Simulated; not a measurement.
# Calculated records

A ladder of settings on twisted Ti3C2O2 MXene bilayer, 38.21° (98 atoms). The cell holds 98 atoms: 42 Ti, 28 C and 28 O. Cell: a = 8.043 Å, b = 8.043 Å, c = 30.600 Å, α = 90.0°, β = 90.0°, γ = 120.0°. It derives from Ti3C2O2 (Ti3C2O2 MXene). Ti3C2O2 MXene (a = 3.04 A) under Ti3C2O2 MXene (a = 3.04 A), bilayer, commensurate cell of 7 unit cells a layer, twist 38.21 deg; facing atoms 2.8 A apart; 14 A of vacuum; flat layers, displaced by a Gaussian of 0.01 A. Regions: layer 1, 49 atoms (21 Ti, 14 C and 14 O); layer 2, 49 atoms (21 Ti, 14 C and 14 O). Vacuum lies along c. The calculation used Kohn-Sham DFT, PBE+D3(BJ), PAW (set soft_2), plane waves (and 4 further levels or steps), with cutoff 420 eV, 2×2×1 k-mesh, Gaussian occupations, smearing width 0.025 eV, threads 8, repeats 1×1×1 in one of its runs. The free energy per atom is -1306.3957 eV/atom. The r.m.s. force component is 0.2412 eV/Å and the potential in mid-vacuum, over the Fermi level is 6.048 eV. The wall time of the 8 DFT runs is 7.4 min. It took 8 runs, 7.4 min in all on 8 threads of AMD EPYC 9R45 (Zen 5), shared host (the runs of this entry). Tightening the reference moves its forces by 0.34 % with a cutoff of 600 eV and 0.14 % with cutting off the images along the normal, within the tolerance. No finished run tests a denser k-mesh on its own, so convergence there is open, and in a cell without a clear gap sampling can be the largest error. Of the other numerical variants, support functions low (0.36 %) stays within 1 % of the reference. Among the changes of functional, dispersion, potentials or spin set against this reference, functional RPBE+D3(BJ) moves the forces most, by 426 meV/Å r.m.s. (177 %). This run has no spin polarisation, although Ti can carry a moment. The program's warnings: slots ram shed and xc potential rough in thin density. At 98 atoms the run with support functions low takes roughly 2.7 times the time of plane waves (whose run also made extra analyses, so the like-for-like ratio is larger), in 25 SCF cycles against 14. In the reference run: 7 levels are partly filled, by over 2 % (on the run's k-points): no clear gap opens at this level. Levels of broken or missing bonds inside a gap of the host would look the same. The geometry was built by rule, was displaced at random and isn't relaxed at this level: its force components are 0.24 eV/Å r.m.s. Beside vacuum, support functions can miss their usual error bounds without a warning. The main run has no spin polarisation, so moments on Ti can't form in it, and no Hubbard term.

[Hosts, paths, dates, database ids (printed as entryN), source tags and the programs' standing remarks are cut or masked in the printed files.]
